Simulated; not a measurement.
# AlB2/SiC/TaN: current against voltage, part 4 of 5

Wanted: I(V) for AlB2/SiC/TaN. The lower electrode is AlB2 AlB2(0001), the upper one TaN rock salt(111); the barrier is SiC wurtzite(0001) (whole bilayers). In the first transport cell, after relaxation, the nearest pair of electrode and barrier is B–Si at 2.89 Å, along the normal, too long for a bond, at the lower face and Ta–C at 2.68 Å, along the normal, at the upper one. A gap without bonds adds to the barrier. All share a net of side 3.09 Å, which strains the lower electrode by +2.7 %, the upper one by -1.1 % and the barrier by +0.0 %, against typed lattice constants near PBE's. The first steps treat the bulk electrodes alone.

PBE DFT, plane waves, PAW files (the session's first sound run).

So far. Step 3 (Relaxation): The largest force component on a free atom ends at 0.012 eV/Å. The work functions of the outer faces are 4.45 and 5.28 eV. Step 4 (Current against voltage): All 5 points reached self-consistency. On every other mesh point the currents change by up to 16 %. The leads' potential repeats within 88 meV, on the large side, so longer leads could move the currents.

## 5. T(E) of the junction

This step: PBE DFT, plane waves, PAW files; ballistic transmission by layer matching between semi-infinite leads.

System of this step: AlB2/SiC/TaN. The cell holds 42 atoms: 16 B, 7 Al, 2 C, 2 Si, 8 Ta and 7 N. Cell: a = 3.090 Å, b = 3.090 Å, c = 62.494 Å, α = 90.0°, β = 90.0°, γ = 120.0°. Regions: left electrode, 23 atoms (16 B and 7 Al); barrier, 4 atoms (2 C and 2 Si); right electrode, 15 atoms (8 Ta and 7 N). Vacuum lies along c.

The relaxed core is set between ideal electrode layers (this cell holds 4 atomic planes between the electrodes; where that differs from the relaxed slab, whole periods were copied in or cut out without a new relaxation), which the solver continues as semi-infinite leads. A wide energy window on a coarse mesh (12×12) shows where the Fermi level lies against the barrier's bands; the projected density of states shows how far the metals' states reach in.

Input file input.yaml:

```yaml
crystal:
  lattice:
    - [3.09, 0.0, 0.0]
    - [-1.545, 2.6760184977, 0.0]
    - [0.0, 0.0, 62.4938028981]
  atoms:
    - { symbol: B, position: [0.33333333, 0.66666667, 0.1120111063] }
    - { symbol: B, position: [0.66666667, 0.33333333, 0.1120111063] }
    - { symbol: Al, position: [0.0, 0.0, 0.1383549585] }
    - { symbol: B, position: [0.33333333, 0.66666667, 0.1646988106] }
    - { symbol: B, position: [0.66666667, 0.33333333, 0.1646988106] }
    - { symbol: Al, position: [0.0, 0.0, 0.1910426627] }
    - { symbol: B, position: [0.33333333, 0.66666667, 0.2173865149] }
    - { symbol: B, position: [0.66666667, 0.33333333, 0.2173865149] }
    - { symbol: Al, position: [0.0, 0.0, 0.243730367] }
    - { symbol: B, position: [0.33333333, 0.66666667, 0.2700742192] }
    - { symbol: B, position: [0.66666667, 0.33333333, 0.2700742192] }
    - { symbol: Al, position: [0.0, 0.0, 0.2964180713] }
    - { symbol: B, position: [0.33333333, 0.66666667, 0.3227619235] }
    - { symbol: B, position: [0.66666667, 0.33333333, 0.3227619235] }
    - { symbol: Al, position: [0.0, 0.0, 0.3491057756] }
    - { symbol: B, position: [0.33333333, 0.66666667, 0.3754496277] }
    - { symbol: B, position: [0.66666667, 0.33333333, 0.3754496277] }
    - { symbol: Al, position: [0.0, 0.0, 0.4017934799] }
    - { symbol: B, position: [0.33333333, 0.66666667, 0.428137332] }
    - { symbol: B, position: [0.66666667, 0.33333333, 0.428137332] }
    - { symbol: Al, position: [0.0, 0.0, 0.4544811842] }
    - { symbol: B, position: [0.33333333, 0.66666667, 0.4773678988] }
    - { symbol: B, position: [0.66666667, 0.33333333, 0.477503807] }
    - { symbol: C, position: [0.0, 0.0, 0.5175321532] }
    - { symbol: Si, position: [0.33333333, 0.66666667, 0.523552805] }
    - { symbol: C, position: [0.33333333, 0.66666667, 0.5556276032] }
    - { symbol: Si, position: [0.0, 0.0, 0.5652391279] }
    - { symbol: Ta, position: [0.33333333, 0.66666667, 0.5984388827] }
    - { symbol: "N", position: [0.66666667, 0.33333333, 0.6189791362] }
    - { symbol: Ta, position: [0.0, 0.0, 0.6396721944] }
    - { symbol: "N", position: [0.33333333, 0.66666667, 0.6603652527] }
    - { symbol: Ta, position: [0.66666667, 0.33333333, 0.681058311] }
    - { symbol: "N", position: [0.0, 0.0, 0.7017513693] }
    - { symbol: Ta, position: [0.33333333, 0.66666667, 0.7224444275] }
    - { symbol: "N", position: [0.66666667, 0.33333333, 0.7431374858] }
    - { symbol: Ta, position: [0.0, 0.0, 0.7638305441] }
    - { symbol: "N", position: [0.33333333, 0.66666667, 0.7845236023] }
    - { symbol: Ta, position: [0.66666667, 0.33333333, 0.8052166606] }
    - { symbol: "N", position: [0.0, 0.0, 0.8259097189] }
    - { symbol: Ta, position: [0.33333333, 0.66666667, 0.8466027772] }
    - { symbol: "N", position: [0.66666667, 0.33333333, 0.8672958354] }
    - { symbol: Ta, position: [0.0, 0.0, 0.8879888937] }
kpoints:
  mp_grid: { grid: [12, 12, 1] }
scf:
  occupations: { method: fermi_dirac, width: 0.1 }
  max_iter: 150
hamiltonian:
  xc: pbe
output:
  transmission:
    kmesh: [12, 12]
    e_range: [-2.5, 2.5]
    de: 0.1
    leads: [[9, 12], [34, 36]]
  dos: { projected: true, e_range: [-6, 5], de: 0.05 }
  write_potential: true
  write_density: true
  volumetric_format: npy
```

Launch:

```bash
> dft run input.yaml --threads 4 --pin off --max-ram 16384MiB --backend cpu --events-out ev --progress --plain --runs-dir out
```

Numbers of over 12 decimals in the logs are rounded to 6 here.

The log of the run:

```text
[...]
Crystal: 42 atoms, lattice volume = 516.755 Å³
Basis set: ecut = 420 eV, 10061 PW (Γ)
Bands: 154, of which v1, the nominal top of the filled ones, is band 112 counted from 1 (111 counted from 0)
Symmetry: 6 space group operations
[...]
k-points: 19 of 144 (time reversal used)
[...]
SCF iter   1: F=—  HF=-90185.033669 eV  |F-HF|=—  |Δ(HF+E_count)|=         —  Δρ=8.71e-3  dr2=1.85e1  ethr=1.77e-3  ⟨swp⟩=7.8  Hψ=15542  notcnv=0  defer=102
[...]
SCF iter   9: F=-90184.703213 eV  HF=-90184.703213 eV  |F-HF|=4.16e-8  |Δ(HF+E_count)|=   5.84e-9  Δρ=1.55e-6  dr2=4.77e-8  ethr=4.46e-11  ⟨swp⟩=1.6  Hψ=5912  notcnv=0
SCF 1 converged in 9 iterations: F = -90184.703213 eV  dr2 = 4.77e-8
[...]
transmission: 100 of 969 steps passed
transmission: 194 of 969 steps passed
[...]
transmission: 969 of 969 steps passed
[...]
SCF converged after 9 iterations
Free energy (F): -90184.703213 eV
[...]
Internal energy: -90184.298375 eV  (E = F + TS)
E sigma→0 (E₀):  -90184.500794 eV
Entropy (-TS):   -0.404838 eV (-9.639 meV/atom)
Fermi energy:    10.925682 eV
[...]
--- Band table (eV; the first three rows and the last of 19) ---
  k-point 0: bands = [... 108 lower, 10.5738, 10.5738, 10.9716, 11.0068, 11.0068, 11.0720, 11.0720, 11.2476, ... 38 higher]
  k-point 1: bands = [... 108 lower, 10.4051, 10.6962, 10.7475, 10.7598, 10.9706, 11.1116, 11.2102, 11.2257, ... 38 higher]
  k-point 2: bands = [... 108 lower, 10.4219, 10.6198, 10.6299, 10.7565, 10.8878, 11.1481, 11.1995, 11.4066, ... 38 higher]
  k-point 18: bands = [... 108 lower, 10.3651, 10.3866, 10.4490, 10.6539, 10.6637, 10.6668, 10.6825, 10.9074, ... 38 higher]
--- Transmission ---
  basis      : 73 plane waves across, 51 finite elements along
  points     : 19, standing for a mesh of 12 x 12
  energies   : 51 from -2.500000 to 2.500000 eV about the Fermi level, 0.100000 eV apart; the leads are filled to 0.000000 eV, and channels, transmission and decay are at 0.000000 eV
  crystal 0  : Al1B2, at the sites [9, 12], period 3.2927 Å, over 23.05 Å; its Hamiltonian steps by up to 104.7 meV: too much for a lead, lay more layers or, if its atoms are ordered, name the step of that order
    offset         : up to 0.0000 Å between an atom of the period and one for which it stands
    channels       : 9.861111e-1 a spin
    conductance    : none, the energies end too early or step too widely for 300 K: set another output.transmission.e_range or a lower de, or, where they end at an eighth of basis.ecutwfc, a higher one
    slowest decay  : 0.0330 /Å at (0.1667, 0.0000)
  crystal 1  : Ta1N1, at the sites [34, 36], period 2.5864 Å, over 19.40 Å; its Hamiltonian steps by up to 15.8 meV
[...]
channels       : 1.791667e0 a spin
[...]
slowest decay  : 0.0317 /Å at (0.3333, 0.3333)
  junction   : crystal 0 to crystal 1, 18.28 to 45.01 Å
    transmission   : 2.396440e-1 a spin
[...]
```

It took 2.5 min on 4 threads of Arm Neoverse V1, shared host; peak memory 2.9 GiB.

Numbers from this step:

```
free energy                                         : -90184.7032 eV
Fermi energy                                        : 10.93 eV
level to which the leads are filled                 : 0 eV from the Fermi level
transmission at the Fermi level (a spin, zone mean) : 0.2396
channels of the lower lead                          : 0.9861
channels of the upper lead                          : 1.792
potential step in the lower lead                    : 104.7 meV
potential step in the upper lead                    : 15.8 meV
```

One spin. Table of transmission, zone mean by energy, zero at the Fermi level:

```csv
energy (eV),"transmission, zone mean"
-2.50,0.0218
-2.30,0.0215
-2.20,0.0200
-2.00,0.0136
-1.80,0.0157
-1.60,0.0168
-1.50,0.0249
-1.30,0.0246
-1.10,0.0506
-0.90,0.0665
-0.80,0.0532
-0.60,0.124
-0.40,0.0593
-0.30,0.0639
-0.10,0.201
0.00,0.240
0.10,0.310
0.30,0.139
0.40,0.126
0.60,0.111
0.80,0.102
0.90,0.0998
1.10,0.0933
1.30,0.0867
1.50,0.0815
1.60,0.0839
1.80,0.115
2.00,0.163
2.20,0.165
2.30,0.156
2.50,0.114
```

One spin. Open channels, zone mean against energy, zero at the Fermi level:

```csv
energy (eV),lower lead,upper lead
-2.50,1.15,0.812
-2.30,1.11,0.944
-2.20,1.03,0.944
-2.00,0.986,1.03
-1.80,1.08,1.17
-1.60,1.06,1.33
-1.50,1.01,1.33
-1.30,0.806,1.29
-1.10,0.868,1.46
-0.90,0.938,1.54
-0.80,0.896,1.54
-0.60,0.896,1.62
-0.40,0.854,1.83
-0.30,0.861,1.83
-0.10,0.944,1.88
0.00,0.986,1.79
0.10,1.03,1.88
0.30,1.11,1.81
0.40,1.17,1.81
0.60,1.29,1.93
0.80,1.29,2.22
0.90,1.29,2.14
1.10,1.52,2.39
1.30,1.54,2.51
1.50,1.38,2.60
1.60,1.38,2.67
1.80,1.58,2.69
2.00,1.5,2.52
2.20,1.62,2.48
2.30,1.58,2.46
2.50,1.38,2.17
```

Transmission over k1 and k2. At 0.0000 eV from the Fermi level.

Ten even steps from '0' (0.000) to '9' (0.951):
```
698008960000
184101481000
101000010100
100000000010
681002200186
294002320049
668100220018
101000000000
100101000010
100018410148
600006980089
261116261116
```
Columns: k1 (b1) from -0.5 to 0.417; rows upwards: k2 (b2) from -0.5 to 0.417.

Open channels of the lower lead over k1 and k2. At 0.0000 eV from the Fermi level.

Values, 12 rows by 12 columns:
```
1.00 1.00 1.00 1.00 1.00 1.00 1.00 1.00 1.00 2.00 2.00 1.00
1.00 1.00 1.00 1.00 1.00 1.00 1.00 1.00 1.00 2.00 3.00 2.00
2.00 1.00 1.00 0.00 0.00 0.00 0.00 1.00 1.00 2.00 2.00 2.00
1.00 1.00 1.00 0.00 0.00 1.00 0.00 0.00 1.00 1.00 1.00 1.00
1.00 1.00 1.00 0.00 1.00 1.00 1.00 1.00 0.00 1.00 1.00 1.00
1.00 1.00 1.00 0.00 0.00 1.00 1.00 1.00 0.00 0.00 1.00 1.00
1.00 1.00 1.00 1.00 0.00 1.00 1.00 1.00 1.00 0.00 1.00 1.00
1.00 1.00 1.00 1.00 1.00 0.00 0.00 1.00 0.00 0.00 1.00 1.00
2.00 2.00 2.00 2.00 1.00 1.00 0.00 0.00 0.00 0.00 1.00 1.00
1.00 2.00 3.00 2.00 1.00 1.00 1.00 1.00 1.00 1.00 1.00 1.00
1.00 1.00 2.00 2.00 1.00 1.00 1.00 1.00 1.00 1.00 1.00 1.00
1.00 1.00 1.00 2.00 1.00 1.00 1.00 1.00 1.00 2.00 1.00 1.00
```
Columns: k1 (b1) from -0.5 to 0.417; rows upwards: k2 (b2) from -0.5 to 0.417.

Open channels of the upper lead over k1 and k2. At 0.0000 eV from the Fermi level.

Ten even steps from '0' (0.00) to '9' (3.00):
```
336666333333
363636363303
666999966633
363999993633
366999999663
333999999933
336699999966
333639999936
633666999966
330336363636
333333366663
333633333633
```
Columns: k1 (b1) from -0.5 to 0.417; rows upwards: k2 (b2) from -0.5 to 0.417.

Projected DOS an atom over height of the atomic layer and energy from the Fermi level. Layers: B2 Al B2 Al B2 Al B2 Al B2 Al B2 Al B2 Al B2 SiC C Si Ta N Ta N Ta N Ta N Ta N Ta N Ta N Ta; projections on atoms miss part of the total, and the computed bands can run out at the top of the range; a column is the mean of 3 neighbouring layers, the last of those left over.

Ten even steps from '_' (0.05 states/eV) to '@' (1.20 states/eV), each cell a mean:
```
__________..::::--::::
..::..::....==------++
::--::::::..++--==::==
::::::::....++==%%++++
..--::--..__##++%%++@@
..::::::..__@@++@@++@@
__......____@@++%%++@@
__......____**==##==##
__......____++::==::++
________....==::--::==
..______....==::==::**
..__________::..::..++
..______....::..::..==
::__..__........::..--
::__..__::::--....__::
........::--::__..__::
::......::==::________
::..::..::::..________
::..::..::==__________
....::....--__..__..__
....::....--..::..::..
..........::--==--====
```
Columns: height of the atomic layer (Å) from 8.65 to 54.2 (not evenly spaced); rows upwards: energy from the Fermi level (eV) from -6 to 5.

At the Fermi level the transmission is 0.24, as a zone mean for one spin on this coarse mesh. At the Fermi level the layers of this cell's barrier hold from 0.067 to 0.58 states an eV and atom: none is empty there, through tails of the electrodes' states or through bands of its own. In the worse lead the potential repeats within 105 meV, which the program flags as too much for a lead, so G carries that doubt.

(Part 4 of 5 ends here.)

[Logs are printed without paths, hosts, clocks, repeated set-up lines and the standing remarks that a program may print on its own settings, such as how far it seeks lower states.]

[Hosts, paths, dates, database ids (printed as entryN), source tags and the programs' standing remarks are cut or masked in the printed files.]
